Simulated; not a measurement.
# CaTiO3 (model cell, started as cubic perovskite with Ti in the octahedra): following an unstable mode

Wanted: the energy along a soft mode of CaTiO3 (model cell, started as cubic perovskite with Ti in the octahedra) and the structure at the end.

Program: an electronic-structure code. Level of theory: DFT LDA, scalar-relativistic, plane waves, PAW; PAW set soft_1. Results are calculated unless marked as measured.

### 1. Set-up

Symmetry: Pm-3m, No. 221, cubic system. Conventional cell: a = 3.804 Å, b = 3.804 Å, c = 3.804 Å, α = 90.00°, β = 90.00°, γ = 90.00°. Ca has 12 O at 2.69 Å nearest. Nearest to Ti lie 6 O at 1.90 Å. Nearest to O lie 2 Ti at 1.90 Å and 4 Ca at 2.69 Å. Farther neighbours and most contacts between anions are not listed.

### 2. Phonons on a q mesh

The cell comes from relaxations at this level that are not shown. Stability and thermal properties need the whole zone. Linear response on a 4×4×4 q mesh gives force constants as far as a supercell of that size would, and the tensors from the zone-centre run are typed in so that the long-range dipole term is interpolated apart.

input.yaml

```yaml
crystal:
  lattice:
    - [3.8043919271, 0.0, 0.0]
    - [0.0, 3.8043919271, 0.0]
    - [0.0, 0.0, 3.8043919271]
  atoms:
    - { symbol: Ca, position: [0.0, 0.0, 0.0] }
    - { symbol: Ti, position: [0.5, 0.5, 0.5] }
    - { symbol: O, position: [0.5, 0.5, 0.0] }
    - { symbol: O, position: [0.5, 0.0, 0.5] }
    - { symbol: O, position: [0.0, 0.5, 0.5] }
kpoints:
  mp_grid: { grid: [8, 8, 8] }
hamiltonian:
  xc: lda
  pseudopotentials: { kind: paw, paw: { folder: soft_1 }, xc_functional: pbe }
scf:
  occupations: { method: fixed }
output:
  eigenvalues: true
phonons:
  method: dfpt
  qmesh: [4, 4, 4]
  temperatures: { t_max: 1000, t_step: 50 }
  qpath:
    path:
      - [[0.0, 0.0, 0.0], [0.0, 0.5, 0.0], [0.5, 0.5, 0.0], [0.0, 0.0, 0.0], [0.5, 0.5, 0.5], [0.0, 0.5, 0.0]]
      - [[0.5, 0.5, 0.5], [0.5, 0.5, 0.0]]
    npoints: 10
  non_analytic_term:
    high_frequency_dielectric_tensor: [[6.2836, 0.0, 0.0], [0.0, 6.2836, 0.0], [0.0, 0.0, 6.2836]]
    born_effective_charges:
      - { species: Ca, tensor: [[2.5814, 0.0, 0.0], [0.0, 2.5814, 0.0], [0.0, 0.0, 2.5814]] }
      - { species: Ti, tensor: [[7.278, 0.0, 0.0], [0.0, 7.278, 0.0], [0.0, 0.0, 7.278]] }
      - { species: O, tensor: [[-2.0488, 0.0, 0.0], [0.0, -2.0488, 0.0], [0.0, 0.0, -5.7617]] }
      - { species: O, tensor: [[-2.0488, 0.0, 0.0], [0.0, -5.7617, 0.0], [0.0, 0.0, -2.0488]] }
      - { species: O, tensor: [[-5.7617, 0.0, 0.0], [0.0, -2.0488, 0.0], [0.0, 0.0, -2.0488]] }
    source: "zone-centre run at this cell"
```

Started as:

```
> dft run input.yaml --threads 4 --pin off --max-ram 16384MiB --backend cpu --events-out ev --progress --plain --runs-dir out
```

Numbers of over 12 decimals in the logs are rounded to 6 here.

Output:

```text
Engine: dft, x86_64-unknown-linux-gnu
Pseudopotentials: kind: paw
Pseudopotential: Ca, paw, valence charge 10, recommended cutoff 420 eV (normal), soft_1/Ca.paw
Pseudopotential: Ti, paw, valence charge 12, recommended cutoff 420 eV (normal), soft_1/Ti.paw
Pseudopotential: O, paw, valence charge 6, recommended cutoff 420 eV (normal), soft_1/O.paw
Functional definition: SPW92
  exchange = slater_x
  correlation = pw_c
Crystal: 5 atoms, lattice volume = 55.062 Å³
Basis set: ecut = 420 eV, 1045 PW (Γ), exchange–correlation on 54×54×54 points (8 copies of the dense FFT grid, shifted against one another)
Bands: 25, of which v1, the nominal top of the filled ones, is band 20 counted from 1 (19 counted from 0)
Symmetry: 48 space group operations
k-points: 35 of 512
Non-local potential: Ca, projectors of the file, l = 0: 3, l = 1: 2, l = 2: 2
Non-local potential: Ti, projectors of the file, l = 0: 3, l = 1: 2, l = 2: 3, l = 3: 1
Non-local potential: O, projectors of the file, l = 0: 2, l = 1: 2, l = 2: 1
PAW form: soft (Blöchl's): semilocal exchange-correlation on the pseudo side does not see the compensation charge
PAW frozen core: Ca, regenerated for the run's functional, and the local potential with it (the file was generated under x = pbe(κ = 0.804, μ = 0.219515), c = pbe(β = 0.066725))
PAW frozen core: Ti, regenerated for the run's functional, and the local potential with it (the file was generated under x = pbe(κ = 0.804, μ = 0.219515), c = pbe(β = 0.066725))
PAW frozen core: O, regenerated for the run's functional, and the local potential with it (the file was generated under x = pbe(κ = 0.804, μ = 0.219515), c = pbe(β = 0.066725))
PAW one-centre angular grid: Ca, 110 points (default); XC on 64 Gauss nodes
PAW one-centre angular grid: Ti, 590 points (default); XC on 64 Gauss nodes
PAW one-centre angular grid: O, 110 points (default); XC on 64 Gauss nodes
Initial density: superposition of atomic densities (chi_scale 0.1, normalization cell, long waves kept (reshape's long-wave potential 0.00 eV rms))
Initial wavefunctions: pseudopotential atomic-orbital guess
Functional: x = slater, c = lda
SCF iter   1: F=—  HF=-5897.709181 eV  |F-HF|=—  |Δ(HF+E_count)|=         —  Δρ=5.63e-2  dr2=1.43e0  ethr=3.10e-3  ⟨swp⟩=4.7  Hψ=3507  notcnv=0  defer=54
preconditioner: auto → Resta (q_TF=auto, 2.587 Å⁻¹)  ε∞=5.1  [insulator: Δε(μ)=1.838 eV  Ē_g=13.564 eV  n_scr=18 (ndim 8)  ℏωp=27.4 eV  f_vac=0.000  ε∞_Penn≈5.1]
SCF iter   2: F=—  HF=-5897.389362 eV  |F-HF|=—  |Δ(HF+E_count)|=   3.20e-1  Δρ=2.76e-2  dr2=3.66e-1  ethr=3.10e-3  ⟨swp⟩=2.3  Hψ=1786  notcnv=0  defer=67
SCF iter   3: F=—  HF=-5897.331494 eV  |F-HF|=—  |Δ(HF+E_count)|=   5.79e-2  Δρ=1.29e-2  dr2=6.88e-2  ethr=9.15e-4  ⟨swp⟩=2.8  Hψ=1933  notcnv=0  defer=81
SCF iter   4: F=—  HF=-5897.322332 eV  |F-HF|=—  |Δ(HF+E_count)|=   9.16e-3  Δρ=6.20e-3  dr2=1.90e-2  ethr=1.72e-4  ⟨swp⟩=2.8  Hψ=1420  notcnv=0  defer=86
SCF iter   5: F=—  HF=-5897.319412 eV  |F-HF|=—  |Δ(HF+E_count)|=   2.92e-3  Δρ=1.76e-3  dr2=1.42e-3  ethr=4.76e-5  ⟨swp⟩=2.7  Hψ=1256  notcnv=0  defer=95
SCF iter   6: F=—  HF=-5897.319327 eV  |F-HF|=—  |Δ(HF+E_count)|=   8.57e-5  Δρ=3.82e-4  dr2=6.84e-5  ethr=3.55e-6  ⟨swp⟩=2.1  Hψ=1242  notcnv=0  defer=97
SCF iter   7: F=—  HF=-5897.319339 eV  |F-HF|=—  |Δ(HF+E_count)|=   1.21e-5  Δρ=5.79e-5  dr2=1.71e-6  ethr=1.71e-7  ⟨swp⟩=2.3  Hψ=1395  notcnv=0  defer=66
SCF iter   8: F=—  HF=-5897.319335 eV  |F-HF|=—  |Δ(HF+E_count)|=   3.33e-6  Δρ=6.47e-6  dr2=1.85e-8  ethr=4.29e-9  ⟨swp⟩=2.8  Hψ=1637  notcnv=0  defer=59
SCF iter   9: F=—  HF=-5897.319335 eV  |F-HF|=—  |Δ(HF+E_count)|=   5.31e-9  Δρ=1.09e-6  dr2=5.55e-10  ethr=4.62e-11  ⟨swp⟩=2.5  Hψ=1472  notcnv=0  defer=59
SCF iter  10: F=—  HF=-5897.319335 eV  |F-HF|=—  |Δ(HF+E_count)|=  7.64e-11  Δρ=2.09e-7  dr2=1.25e-11  ethr=1.39e-12  ⟨swp⟩=2.0  Hψ=1250  notcnv=0  defer=59
SCF iter  11: F=-5897.319335 eV  HF=-5897.319335 eV  |F-HF|=0.00e0  |Δ(HF+E_count)|=  1.82e-12  Δρ=2.21e-8  dr2=4.35e-13  ethr=1.00e-12  ⟨swp⟩=10.9  Hψ=4939  notcnv=0
SCF 1 converged in 11 iterations: F = -5897.319335 eV  dr2 = 4.35e-13
  greatest PAW one-centre occupation: 0.998 electrons in one spin orbital (limit 2), on the Ti atom at site 1 (counted from 0), in its partial waves of l = 0
NSCF: frozen V_eff on 35 k-points
NSCF: frozen V_eff on 125 k-points
DFPT response loops at q = (0, 0, 0) (fractional): preconditioner auto → none (the input reference at scf.mixing.eps_inf says where Resta's filter doesn't serve); β = 0.50; Broyden in place of MSR1
NSCF: frozen V_eff on 400 k-points
DFPT response loops at q = (0, 0, 0.25) (fractional): preconditioner auto → Resta (q_TF=auto, 2.587 Å⁻¹)  ε∞=5.6 (no band partly filled); β = 1.00, the filter's whole step (`scf.mixing.beta` (0.50) is not read by the response loops at its default; to damp them type it under 1.00, their step now; it binds the ground state too); Broyden in place of MSR1
NSCF: frozen V_eff on 250 k-points
DFPT response loops at q = (0, 0, -0.5) (fractional): mixed as the last ones told, above
NSCF: frozen V_eff on 640 k-points
DFPT response loops at q = (0, 0.25, 0.25) (fractional): mixed as the last ones told, above
NSCF: frozen V_eff on 400 k-points
DFPT response loops at q = (0, 0.25, -0.5) (fractional): mixed as the last ones told, above
NSCF: frozen V_eff on 250 k-points
DFPT response loops at q = (0, -0.5, -0.5) (fractional): mixed as the last ones told, above
NSCF: frozen V_eff on 1024 k-points
DFPT response loops at q = (0.25, 0.25, 0.25) (fractional): mixed as the last ones told, above
NSCF: frozen V_eff on 640 k-points
DFPT response loops at q = (0.25, 0.25, -0.5) (fractional): mixed as the last ones told, above
NSCF: frozen V_eff on 400 k-points
DFPT response loops at q = (0.25, -0.5, -0.5) (fractional): mixed as the last ones told, above
NSCF: frozen V_eff on 250 k-points
DFPT response loops at q = (-0.5, -0.5, -0.5) (fractional): mixed as the last ones told, above
SCF converged after 11 iterations
Free energy (F): -5897.319335 eV
Harris-Foulkes:  -5897.319335 eV  (|F-HF|=0.00e0)
Internal energy: -5897.319335 eV  (E = F + TS)
E sigma→0 (E₀):  -5897.319335 eV
Fermi energy:    9.538776 eV
--- Per-component energies (eV) ---
  E_band       = -265.887298
  E_kinetic    = 1040.391527
  E_local      = -2458.688054  (includes V_loc(G=0)·N_el)
  E_nonlocal   = 318.126515
  E_hartree    = 895.983736
  E_xc         = -456.045077
  E_vxc        = -579.125250  (∫ρ·V_xc dr)
  E_paw        = -2270.226802  (= ΣΔE_a)
  E_vpaw       = -378.561860  (= ΣTr[D̂ρ^β])
  E_aug_tail   = 0.002372  (compensation charges beyond the density's cutoff)
  E_ewald      = -2967.763434
  E_core_change = 0.899881  (= ΣΔE_core)
  E_smearing   = -0.000000  (= −TS)
  E_closure    = -0.000000  (closes the sum)
  Σ components = -5897.319335   (vs F -5897.319335, Δ=0.00e0)
--- Band table (eV; the first three rows and the last of 35) ---
  k-point 0: bands = [... 16 lower, 8.2577, 9.1219, 9.1219, 9.1219, 11.4245, 11.4245, 11.4245, 14.0640, ... 1 higher]
  k-point 1: bands = [... 16 lower, 8.1034, 8.5770, 9.0264, 9.0264, 11.4557, 11.8323, 11.8323, 14.2555, ... 1 higher]
  k-point 2: bands = [... 16 lower, 7.5827, 7.7706, 8.9087, 8.9087, 11.5337, 12.6522, 12.6522, 14.4287, ... 1 higher]
  k-point 34: bands = [... 16 lower, 5.0008, 9.5388, 9.5388, 9.5388, 14.3907, 14.3907, 14.3907, 15.3618, ... 1 higher]
--- Phonons (Γ-DFPT): 4 representative perturbations + reference (Σ response iterations 12) ---
  ASR residual: 1.626e-5 → 0.000e0 eV/Å²; symmetrization residual: 4.369e-6 eV/Å²
  ASR residual per site (eV/Å²): 2.24e-6 3.47e-6 1.63e-5 1.63e-5 1.63e-5
  Γ frequencies (cm⁻¹): -146.79 -146.79 -146.79 0.00 0.00 0.00 131.11 131.11 131.11 185.25 185.25 185.25 614.82 614.82 614.82
--- Phonons (arbitrary-q DFPT): 10 irreducible q on the 4×4×4 mesh ---
  q = [0.0000, 0.0000, 0.0000] (star 1, of the zone-centre solve; hermiticity 4.94e-7, symmetrization 3.79e-13): -146.79 -146.79 -146.79 -0.00 0.00 0.00 131.11 131.11 131.11 185.25 185.25 185.25 614.82 614.82 614.82
  q = [0.0000, 0.0000, 0.2500] (star 6, 9 solved perturbations in 1560 linear systems a pass and spin channel, the states on 200 of 512 k-point pairs; hermiticity 2.49e-7, symmetrization 5.79e-14): -100.45 -100.45 71.00 71.00 159.38 162.13 162.13 174.42 220.01 221.56 221.56 477.58 606.06 606.06 854.60
  q = [0.0000, 0.0000, -0.5000] (star 3, 9 solved perturbations in 975 linear systems a pass and spin channel, the states on 125 of 512 k-point pairs; hermiticity 1.27e-7, symmetrization 2.63e-13): 39.07 39.07 73.20 73.20 139.87 139.87 202.56 204.37 269.55 284.77 284.77 538.64 595.87 595.87 838.57
  q = [0.0000, 0.2500, 0.2500] (star 12, 9 solved perturbations in 2460 linear systems a pass and spin channel, the states on 320 of 512 k-point pairs; hermiticity 2.96e-7, symmetrization 2.59e-14): -108.23 -48.60 23.13 101.99 135.56 182.27 207.01 207.63 225.16 322.17 373.25 474.71 597.14 622.05 875.28
  q = [0.0000, 0.2500, -0.5000] (star 12, 15 solved perturbations on 200 of 512 k-point pairs; hermiticity 1.37e-7, symmetrization 6.05e-15): -117.20 45.89 60.47 60.60 134.27 194.88 210.35 240.83 282.65 389.82 394.48 525.86 586.75 614.76 870.44
  q = [0.0000, -0.5000, -0.5000] (star 3, 9 solved perturbations in 975 linear systems a pass and spin channel, the states on 125 of 512 k-point pairs; hermiticity 1.15e-7, symmetrization 3.87e-14): -209.26 -28.14 -28.14 76.69 134.96 236.81 236.81 280.38 280.38 443.09 505.46 505.46 576.08 607.05 882.65
  q = [0.2500, 0.2500, 0.2500] (star 8, 4 solved perturbations in 1376 linear systems a pass and spin channel, the states on 512 of 512 k-point pairs; hermiticity 1.84e-7, symmetrization 1.87e-13): -96.12 -94.82 -94.82 72.63 72.63 91.31 304.62 308.11 308.11 372.24 372.24 470.71 610.27 610.27 894.76
  q = [0.2500, 0.2500, -0.5000] (star 12, 9 solved perturbations in 2460 linear systems a pass and spin channel, the states on 320 of 512 k-point pairs; hermiticity 1.34e-7, symmetrization 3.19e-14): -137.82 -101.74 -81.90 67.70 72.47 98.24 304.35 322.23 381.74 385.74 410.91 511.13 597.49 604.69 895.37
  q = [0.2500, -0.5000, -0.5000] (star 6, 9 solved perturbations in 1560 linear systems a pass and spin channel, the states on 200 of 512 k-point pairs; hermiticity 1.58e-7, symmetrization 1.86e-14): -215.18 -124.36 -124.36 86.71 86.71 88.60 326.35 376.87 376.87 436.03 487.95 487.95 587.63 593.14 905.77
  q = [-0.5000, -0.5000, -0.5000] (star 1, 4 solved perturbations in 350 linear systems a pass and spin channel, the states on 125 of 512 k-point pairs; hermiticity 7.19e-8, symmetrization 3.10e-13): -221.15 -221.15 -221.15 95.35 95.35 95.35 428.94 428.94 428.94 458.18 458.18 458.18 577.70 577.70 918.26
  sum rule: each row above includes the acoustic sum rule's correction from the zone centre's row sums; it moved no ω² by more than (0.53 cm⁻¹)²
  mesh force constants: q→R imaginary residual 1.33e-18; ASR residual 1.626e-5 → 0.000e0 eV/Å²; symmetrization residual 2.487e-14 eV/Å²
  interpolated dispersion: 63 rows × 15 modes
  density of states and harmonic sums: on the 16×16×16 q-mesh, interpolated from the force constants of a 4×4×4 supercell (with the dipole–dipole term of supplied tensors)
  largest difference from the sums on the solved wave vectors: F 6.71e-3 eV, S 1.09e-5 and C_V 6.04e-6 eV/K
  zero-point energy: 0.279683 eV/cell   skipped modes (ω ≤ 0): 364, of them read as no rigid motion or as one in doubt: 361 (2.197e0 modes/cell left out, lowest -221.15 cm⁻¹)   left out of the sums: 1.46e-1 of the cell's modes: C_V's classical limit lies that fraction below 3 k_B per atom; for a crystal, a wire or a layer, F and S can be off by more, and a phonons.interpolated_qmesh denser along its periods is the remedy for the sampling
```

It took 2.9 min on 4 threads of AMD EPYC 9R45, shared host; peak memory 2 GiB.

Numbers from this step:

| Quantity | Value |
| --- | --- |
| gap on the k-mesh | 1.886 eV |
| volume per atom | 11.01 Å³ |
| sum-rule residual before enforcement | 1.63e-5 eV/Å² |
| lowest frequency on the path | -221.1 cm⁻¹ |
| point group | m-3m |
| highest frequency on the path or at a solved wavevector | 918.3 cm⁻¹ |
| highest optical mode at the zone centre (no LO-TO term) | 614.8 cm⁻¹ |
| lowest optical zone-centre mode | -146.8 cm⁻¹ |
| lowest mode on the q mesh (acoustic modes at Γ apart) | -221.2 cm⁻¹ |

Frequencies (cm⁻¹) solved at each irreducible wavevector; negative means imaginary. Frequencies by wavevector, by row:

```
q in reciprocal lattice units  star  mode 1  mode 2  mode 3  mode 4  mode 13  mode 14  mode 15
                        0 0 0     1  -146.8  -146.8  -146.8       0    614.8    614.8    614.8
                     0 0 0.25     6  -100.5  -100.5      71      71    606.1    606.1    854.6
                     0 0 -0.5     3    39.1    39.1    73.2    73.2    595.9    595.9    838.6
                  0 0.25 0.25    12  -108.2   -48.6    23.1     102    597.1      622    875.3
                  0 0.25 -0.5    12  -117.2    45.9    60.5    60.6    586.8    614.8    870.4
                  0 -0.5 -0.5     3  -209.3   -28.1   -28.1    76.7    576.1      607    882.6
               0.25 0.25 0.25     8   -96.1   -94.8   -94.8    72.6    610.3    610.3    894.8
               0.25 0.25 -0.5    12  -137.8  -101.7   -81.9    67.7    597.5    604.7    895.4
               0.25 -0.5 -0.5     6  -215.2  -124.4  -124.4    86.7    587.6    593.1    905.8
               -0.5 -0.5 -0.5     1  -221.2  -221.2  -221.2    95.3    577.7    577.7    918.3
```

Interpolated from a 4×4×4 q mesh, with the LO-TO term (at Γ the limit along the path; where Γ stands inside the path, tables give the limit on arrival). Phonon branches along the path, in cm⁻¹:

```
    point  branch 1  branch 2  branch 3  branch 4  branch 12  branch 13  branch 14  branch 15
        Γ      -147      -147         0         0        430        615        615        859
  halfway      -100      -100        71        71        478        606        606        855
        X        39        39        73        73        539        596        596        839
  halfway      -117        46        60        61        526        587        615        870
        M      -209       -28       -28        77        506        576        607        883
  halfway      -108       -49        23       102        475        597        622        875
        Γ      -147      -147         0         0        430        615        615        859
  halfway       -96       -95       -95        73        471        610        610        895
        R      -221      -221      -221        95        458        578        578        918
  halfway      -138      -102       -82        68        511        598        605        895
        X        39        39        73        73        539        596        596        839
jump to R      -221      -221      -221        95        458        578        578        918
  halfway      -215      -124      -124        87        488        588        593        906
        M      -209       -28       -28        77        506        576        607        883
```

Symmetry leaves 10 wavevectors to solve. The lowest mode among them, the acoustic zeros apart, lies at q = (-0.5, -0.5, -0.5) and is imaginary, 221.2i cm⁻¹, so the energy falls along it.

### 3. The mode frozen in, largest atomic shift 0 Å

The mode followed lies at q = (-0.5, -0.5, -0.5) with frequency 221.1i cm⁻¹ and is 3-fold degenerate, the softest among the wavevectors solved. At small amplitude the distorted cell has space group no. 74 by a symmetry search on the positions. The undistorted cell that holds it gives the zero of energy on the same k mesh.

System of this step: CaTiO3 (model cell, started as cubic perovskite with Ti in the octahedra). It takes space group Pm-3m (No. 221, cubic). The conventional cell has a = 3.804 Å, b = 3.804 Å, c = 3.804 Å, α = 90.00°, β = 90.00°, γ = 90.00°. Ca has 12 O at 2.69 Å nearest. Ti has 6 O at 1.90 Å nearest. Nearest to O lie 2 Ti at 1.90 Å and 4 Ca at 2.69 Å. Farther neighbours and most contacts between anions are not listed.

input.yaml

```yaml
crystal:
  lattice:
    - [3.8043919271, 3.8043919271, 0.0]
    - [3.8043919271, 0.0, 3.8043919271]
    - [3.8043919271, 0.0, -3.8043919271]
  atoms:
    - { symbol: Ca, position: [0.0, 0.0, 0.0] }
    - { symbol: Ca, position: [0.0, 0.5, 0.5] }
    - { symbol: Ti, position: [0.5, 0.25, 0.75] }
    - { symbol: Ti, position: [0.5, 0.75, 0.25] }
    - { symbol: O, position: [0.5, 0.0, 0.0] }
    - { symbol: O, position: [0.5, 0.5, 0.5] }
    - { symbol: O, position: [0.0, 0.5, 0.0] }
    - { symbol: O, position: [0.0, 0.0, 0.5] }
    - { symbol: O, position: [0.5, 0.0, 0.5] }
    - { symbol: O, position: [0.5, 0.5, 0.0] }
kpoints:
  mp_grid: { grid: [8, 8, 8] }
hamiltonian:
  xc: lda
  pseudopotentials: { kind: paw, paw: { folder: soft_1 }, xc_functional: pbe }
scf:
  occupations: { method: gaussian, width: 0.02 }
output:
  forces: true
  stress: true
  eigenvalues: true
```

Output:

```text
[...]
Crystal: 10 atoms, lattice volume = 110.125 Å³
Basis set: ecut = 420 eV, 2109 PW (Γ)
Bands: 50, of which v1, the nominal top of the filled ones, is band 40 counted from 1 (39 counted from 0)
Symmetry: 96 space group operations
[...]
k-points: 29 of 512
[...]
k-point 0: bands = [... 36 lower, 9.1218, 9.5387, 9.5387, 9.5387, 11.4246, 11.4246, 11.4246, 14.0640, ... 5 higher]
  k-point 1: bands = [... 36 lower, 8.9592, 9.4077, 9.4077, 9.4836, 11.6062, 11.6565, 11.6565, 14.2467, ... 5 higher]
  k-point 2: bands = [... 36 lower, 8.6392, 9.0873, 9.0873, 9.3301, 12.0288, 12.1377, 12.1377, 13.9716, ... 5 higher]
  k-point 28: bands = [... 36 lower, 8.2143, 8.2143, 8.7919, 8.7919, 12.7450, 12.7450, 13.6693, 13.6693, ... 5 higher]
[key lines of the parts left out:]
SCF converged after 8 iterations
Free energy (F): -11794.638635 eV
Fermi energy:    10.481654 eV
P = ⅓ Tr σ = -0.0036 GPa (-0.036 kbar)
```

The job ended after 1.1 s (4 threads; peak memory 0.56 GiB).

Numbers from this step:

```
pressure                         : -0.003631 GPa
energy from the undistorted cell : 0 meV/atom
```

At this level the gap is 1.89 eV on the k-mesh of the self-consistent run, which can miss the band edges.

(Continued in part 2 of 3.)

[Logs are printed without paths, hosts, clocks, repeated set-up lines and the standing remarks that a program may print on its own settings, such as how far it seeks lower states.]

[Hosts, paths, dates, database ids (printed as entryN), source tags and the programs' standing remarks are cut or masked in the printed files.]
